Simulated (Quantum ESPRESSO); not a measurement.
**PbS (Galena): zone-centre phonons**

Which modes does PbS (Galena) have at the zone centre?

Main program and level: Quantum ESPRESSO 7.5; DFT LDA, scalar-relativistic, plane waves, PseudoDojo norm-conserving pseudopotentials.

The database entry behind the starting cell differs from later determinations by our own check (about 0.1 % short), so it need not match the best structure at ambient conditions.

**1. Starting point**

Symmetry: Fm-3m, No. 225, cubic system. The conventional cell has a = 5.931 Å, b = 5.931 Å, c = 5.931 Å, α = 90.00°, β = 90.00°, γ = 90.00°. Pb has 6 S at 2.97 Å nearest. S has 6 Pb at 2.97 Å nearest. Farther neighbours and most contacts between anions are not listed.

**2. A probe with smearing**

Before anything dear is run, a loose run with smearing shows whether this is a metal and how far the cell is from rest.

Input file probe.in:

```
&control
   calculation = 'scf'
   prefix = 'x'
   outdir = './tmp'
   pseudo_dir = './pseudo'
   tprnfor = .true.
   tstress = .true.
   verbosity = 'high'
/
&system
   ibrav = 2
   celldm(1) = 11.20891051
   nat = 2
   ntyp = 2
   ecutwfc = 62.0
   occupations = 'smearing'
   smearing = 'gaussian'
   degauss = 0.01
/
&electrons
   conv_thr = 1.0d-07
   mixing_beta = 0.7
   electron_maxstep = 100
/
ATOMIC_SPECIES
 Pb    207.2000  Pb.upf
 S      32.0600  S.upf
ATOMIC_POSITIONS crystal
 Pb     0.000000000   0.000000000   0.000000000
 S      0.500000000   0.500000000   0.500000000
K_POINTS automatic
 6 6 6 0 0 0
```

Run with:

```bash
> OMP_NUM_THREADS=1 mpirun -n 4 pw.x -nk 4 -in probe.in > probe.out
```

The log of the run:

```text
[banners, grids, parts of the stress and lines that vanish by symmetry left out]
Program PWSCF v.7.5
     bravais-lattice index     =            2
     lattice parameter (alat)  =      11.2089  a.u.
[...]
kinetic-energy cutoff     =      62.0000  Ry
     charge density cutoff     =     248.0000  Ry
     scf convergence threshold =      1.0E-07
[...]
Exchange-correlation= SLA  PW   NOGX NOGC
                           (   1   4   0   0   0   0   0)
[...]
48 Sym. Ops., with inversion, found
[...]
(     0          1          0      )
                  (     0          0          1      )
[...]
(  0.0000000  1.0000000  0.0000000 )
                  (  0.0000000  0.0000000  1.0000000 )
[...]
(     1          0         -1      )
                  (     0          0         -1      )
[...]
(  0.0000000 -1.0000000  0.0000000 )
[...]
(     0          1         -1      )
                  (     0          1          0      )
[...]
( -1.0000000  0.0000000  0.0000000 )
                  (  0.0000000  1.0000000  0.0000000 )
[...]
number of k points=    16  Gaussian smearing, width (Ry)=  0.0100
[...]
End of self-consistent calculation
[...]
the Fermi energy is     8.4878 ev
!    total energy              =    -162.71675634 Ry
[...]
convergence has been achieved in   7 iterations
[...]
atom    1 type  1   force =     0.00000000    0.00000000   -0.00000000
     atom    2 type  2   force =     0.00000000    0.00000000    0.00000000
[...]
Total force =     0.000000     Total SCF correction =     0.000000
[...]
total   stress  (Ry/bohr**3)                   (kbar)     P=      -26.57
[...]
XML data file, charge density, pseudopotentials, collected wavefunctions

   JOB DONE.
```

Run time: 3 s. Hardware: 4 MPI ranks of Arm Neoverse V1, shared host.

This step gave:

| Property | Result |
| --- | --- |
| volume per atom | 26.09 Å³ |
| pressure | -2.657 GPa |
| gap on the k-mesh | 0.2440 eV |

A gap of 0.24 eV on this mesh is too small to trust, so smearing is kept; the start stands at -2.7 GPa.

**3. Relaxation**

The relaxation runs at a cutoff a fifth above that of the response, since stress converges more slowly with the basis than frequencies do. Forces and stress are brought to rest with tight thresholds.

Input file relax.in:

```
&control
   calculation = 'vc-relax'
   prefix = 'x'
   outdir = './tmp'
   pseudo_dir = './pseudo'
   tprnfor = .true.
   tstress = .true.
   forc_conv_thr = 2.0d-05
   etot_conv_thr = 1.0d-07
   nstep = 40
/
&system
   ibrav = 2
   celldm(1) = 11.20891051
   nat = 2
   ntyp = 2
   ecutwfc = 74
   occupations = 'smearing'
   smearing = 'gaussian'
   degauss = 0.002
/
&electrons
   conv_thr = 1.0d-11
   mixing_beta = 0.7
   electron_maxstep = 100
/
&ions
/
&cell
   press_conv_thr = 0.2
/
ATOMIC_SPECIES
 Pb    207.2000  Pb.upf
 S      32.0600  S.upf
ATOMIC_POSITIONS crystal
 Pb     0.000000000   0.000000000   0.000000000
 S      0.500000000   0.500000000   0.500000000
K_POINTS automatic
 10 10 10 0 0 0
```

Run with:

```bash
> OMP_NUM_THREADS=1 mpirun -n 4 pw.x -nk 4 -in relax.in > relax.out
```

The log of the run:

```text
[banners, grids, parts of the stress and lines that vanish by symmetry left out]
[banner, memory and clock lines left out]
Program PWSCF v.7.5

[...]
kinetic-energy cutoff     =      74.0000  Ry
     charge density cutoff     =     296.0000  Ry
     scf convergence threshold =      1.0E-11
[...]
energy convergence thresh.=      1.0E-07
     force convergence thresh. =      2.0E-05
     press convergence thresh. =      2.0E-01
     Exchange-correlation= SLA  PW   NOGX NOGC
                           (   1   4   0   0   0   0   0)
[...]
48 Sym. Ops., with inversion, found
[...]
number of k points=    47  Gaussian smearing, width (Ry)=  0.0020
[...]
End of self-consistent calculation
[...]
the Fermi energy is     8.4882 ev
!    total energy              =    -162.71654834 Ry
[...]
convergence has been achieved in  10 iterations
[...]
atom    1 type  1   force =     0.00000000    0.00000000   -0.00000000
     atom    2 type  2   force =     0.00000000    0.00000000   -0.00000000
     Total force =     0.000000     Total SCF correction =     0.000000
[...]
total   stress  (Ry/bohr**3)                   (kbar)     P=      -25.74
[...]
number of bfgs steps    =   0
[...]
CELL_PARAMETERS (alat= 11.20891051)
[...]
ATOMIC_POSITIONS (crystal)
Pb              -0.0000000000        0.0000000000        0.0000000000
S                0.5000000000        0.5000000000        0.5000000000
[...]
New effective cutoffs (rho, wfc):  297.97   74.64
[...]
End of self-consistent calculation
[...]
the Fermi energy is     8.6942 ev
!    total energy              =    -162.71724078 Ry
[...]
convergence has been achieved in   7 iterations
[...]
atom    1 type  1   force =     0.00000000    0.00000000    0.00000000
     atom    2 type  2   force =     0.00000000    0.00000000    0.00000000
     Total force =     0.000000     Total SCF correction =     0.000000
[...]
total   stress  (Ry/bohr**3)                   (kbar)     P=      -18.46
[...]
number of bfgs steps    =   1
[...]
CELL_PARAMETERS (alat= 11.20891051)
[...]
ATOMIC_POSITIONS (crystal)
Pb              -0.0000000000        0.0000000000        0.0000000000
S                0.5000000000        0.5000000000        0.5000000000
[...]
New effective cutoffs (rho, wfc):  301.93   75.63
[...]
End of self-consistent calculation
[...]
the Fermi energy is     9.0064 ev
!    total energy              =    -162.71782779 Ry
[...]
convergence has been achieved in   9 iterations
[...]
atom    1 type  1   force =     0.00000000    0.00000000    0.00000000
     atom    2 type  2   force =     0.00000000    0.00000000    0.00000000
     Total force =     0.000000     Total SCF correction =     0.000000
[...]
total   stress  (Ry/bohr**3)                   (kbar)     P=       -6.63
[...]
number of bfgs steps    =   2
[...]
CELL_PARAMETERS (alat= 11.20891051)
[...]
ATOMIC_POSITIONS (crystal)
[...]
New effective cutoffs (rho, wfc):  304.15   76.19
[...]
End of self-consistent calculation
[...]
the Fermi energy is     9.1819 ev
!    total energy              =    -162.71790809 Ry
[...]
convergence has been achieved in   8 iterations
[...]
atom    1 type  1   force =     0.00000000    0.00000000    0.00000000
     atom    2 type  2   force =    -0.00000000   -0.00000000    0.00000000
     Total force =     0.000000     Total SCF correction =     0.000000
[...]
total   stress  (Ry/bohr**3)                   (kbar)     P=        0.33
[...]
number of bfgs steps    =   3
[...]
CELL_PARAMETERS (alat= 11.20891051)
[...]
ATOMIC_POSITIONS (crystal)
[...]
New effective cutoffs (rho, wfc):  304.04   76.16
[...]
End of self-consistent calculation
[...]
the Fermi energy is     9.1736 ev
!    total energy              =    -162.71790828 Ry
[...]
convergence has been achieved in   7 iterations
[...]
atom    1 type  1   force =    -0.00000000   -0.00000000    0.00000000
     atom    2 type  2   force =    -0.00000000    0.00000000   -0.00000000
     Total force =     0.000000     Total SCF correction =     0.000000
[...]
total   stress  (Ry/bohr**3)                   (kbar)     P=       -0.00
[...]
number of bfgs steps    =   4
[...]
small trust_radius: resetting bfgs history
[...]
CELL_PARAMETERS (alat= 11.20891051)
[...]
ATOMIC_POSITIONS (crystal)
[...]
New effective cutoffs (rho, wfc):  304.04   76.16
[...]
End of self-consistent calculation
[...]
the Fermi energy is     9.1737 ev
!    total energy              =    -162.71790828 Ry
[...]
convergence has been achieved in   3 iterations
[...]
atom    1 type  1   force =     0.00000000   -0.00000000    0.00000000
     atom    2 type  2   force =    -0.00000000    0.00000000    0.00000000
     Total force =     0.000000     Total SCF correction =     0.000000
[...]
total   stress  (Ry/bohr**3)                   (kbar)     P=       -0.00
[...]
bfgs converged in   6 scf cycles and   5 bfgs steps
[...]
End of BFGS Geometry Optimization
     Final enthalpy           =    -162.7179082788 Ry
     File ./tmp/x.bfgs deleted, as requested
[...]
CELL_PARAMETERS (alat= 11.20891051)
[...]
ATOMIC_POSITIONS (crystal)
Pb               0.0000000000       -0.0000000000       -0.0000000000
S                0.5000000000        0.5000000000        0.5000000000
[...]
Final scf calculation at the relaxed structure.
[...]
kinetic-energy cutoff     =      74.0000  Ry
     charge density cutoff     =     296.0000  Ry
     scf convergence threshold =      1.0E-13
[...]
press convergence thresh. =      2.0E-01
     Exchange-correlation= SLA  PW   NOGX NOGC
                           (   1   4   0   0   0   0   0)
[...]
48 Sym. Ops., with inversion, found
[...]
number of k points=    47  Gaussian smearing, width (Ry)=  0.0020
[...]
c_bands:  1 eigenvalues not converged
     c_bands:  1 eigenvalues not converged
     c_bands:  1 eigenvalues not converged
[...]
End of self-consistent calculation
[...]
the Fermi energy is     9.1737 ev
!    total energy              =    -162.71790450 Ry
[...]
convergence has been achieved in  10 iterations
[...]
atom    1 type  1   force =     0.00000000    0.00000000    0.00000000
     atom    2 type  2   force =    -0.00000000   -0.00000000   -0.00000000
     Total force =     0.000000     Total SCF correction =     0.000000
[...]
total   stress  (Ry/bohr**3)                   (kbar)     P=        0.01
[...]
XML data file, charge density, pseudopotentials, collected wavefunctions
```

Run time: 72 s. Hardware: 4 MPI ranks.

Step by step:

| step | energy less that of the first step (eV) | largest force (eV/Å) | pressure (GPa) | volume (Å³) |
| --- | --- | --- | --- | --- |
| 1 | 0.0000 | 0.0000 | -2.57 | 52.17 |
| 2 | -0.0094 | 0.0000 | -1.85 | 51.49 |
| 3 | -0.0174 | 0.0000 | -0.66 | 50.48 |
| 4 | -0.0185 | 0.0000 | 0.03 | 49.93 |
| 5 | -0.0185 | 0.0000 | 0.00 | 49.95 |
| 6 | -0.0185 | 0.0000 | 0.00 | 49.95 |
| 7 | -0.0185 | 0.0000 | 0.00 | 49.95 |

| conventional cell, symmetrised | before | after | change |
| --- | --- | --- | --- |
| a (Å) | 5.931 | 5.846 | -1.4 % |
| b (Å) | 5.931 | 5.846 | -1.4 % |
| c (Å) | 5.931 | 5.846 | -1.4 % |
| volume (Å³/atom) | 26.09 | 24.98 | -4.3 % |

Final coordinates:

```
CELL_PARAMETERS angstrom
-2.92312 0.00000 2.92312
0.00000 2.92312 2.92312
-2.92312 2.92312 0.00000
ATOMIC_POSITIONS crystal
Pb 0.00000 0.00000 0.00000
S 0.50000 0.50000 0.50000
```

The last row of the table of steps is pw.x's closing run on a basis chosen anew for the final cell, so its energy can jump.

This step gave:

| Property | Result |
| --- | --- |
| volume per atom | 24.98 Å³ |
| pressure | 0.001 GPa |
| gap on the k-mesh | 0.07770 eV |

The volume changes by -4.3 % from the cell with which this run began.

**4. Self-consistent run for the response**

Perturbation theory inherits every error of the wavefunctions, so the threshold is set near the limit of the arithmetic. Smearing stays on, as the first look found no gap above 0.3 eV.

Input file scf.in:

```
&control
   calculation = 'scf'
   prefix = 'x'
   outdir = './tmp'
   pseudo_dir = './pseudo'
   tprnfor = .true.
   tstress = .true.
/
&system
   ibrav = 2
   celldm(1) = 11.04780645
   nat = 2
   ntyp = 2
   ecutwfc = 62.0
   occupations = 'smearing'
   smearing = 'gaussian'
   degauss = 0.002
/
&electrons
   conv_thr = 1.0d-12
   mixing_beta = 0.7
   electron_maxstep = 100
/
ATOMIC_SPECIES
 Pb    207.2000  Pb.upf
 S      32.0600  S.upf
ATOMIC_POSITIONS crystal
 Pb     0.000000000   0.000000000   0.000000000
 S      0.500000000   0.500000000   0.500000000
K_POINTS automatic
 12 12 12 0 0 0
```

Run with:

```bash
> OMP_NUM_THREADS=1 mpirun -n 4 pw.x -nk 4 -in scf.in > scf.out
```

The log of the run:

```text
[banners, grids, parts of the stress and lines that vanish by symmetry left out]
[banner, memory and clock lines left out]
Program PWSCF v.7.5

[...]
kinetic-energy cutoff     =      62.0000  Ry
     charge density cutoff     =     248.0000  Ry
     scf convergence threshold =      1.0E-12
[...]
Exchange-correlation= SLA  PW   NOGX NOGC
                           (   1   4   0   0   0   0   0)
[...]
48 Sym. Ops., with inversion, found
[...]
number of k points=    72  Gaussian smearing, width (Ry)=  0.0020
[...]
End of self-consistent calculation
[...]
the Fermi energy is     9.1738 ev
!    total energy              =    -162.71787818 Ry
[...]
convergence has been achieved in  11 iterations
[...]
atom    1 type  1   force =     0.00000000    0.00000000    0.00000000
     atom    2 type  2   force =    -0.00000000   -0.00000000   -0.00000000
     Total force =     0.000000     Total SCF correction =     0.000000
[...]
total   stress  (Ry/bohr**3)                   (kbar)     P=       -0.02
[...]
XML data file, charge density, pseudopotentials, collected wavefunctions
```

It took 14 s on 4 MPI ranks.

Numbers from this step:

```yaml
pressure: -0.002 GPa
gap_on_the_k_mesh: 0.07750 eV
```

The cell stands at -0.002 GPa, close enough for phonons.

(Part 1 of 2 ends here.)

[Host names and launcher messages were left out of these logs when they were recorded.]

[Logs are printed without paths, hosts, clocks, repeated set-up lines and the standing remarks that a program may print on its own settings, such as how far it seeks lower states.]

[Hosts, paths, dates, database ids (printed as entryN), source tags and the programs' standing remarks are cut or masked in the printed files.]
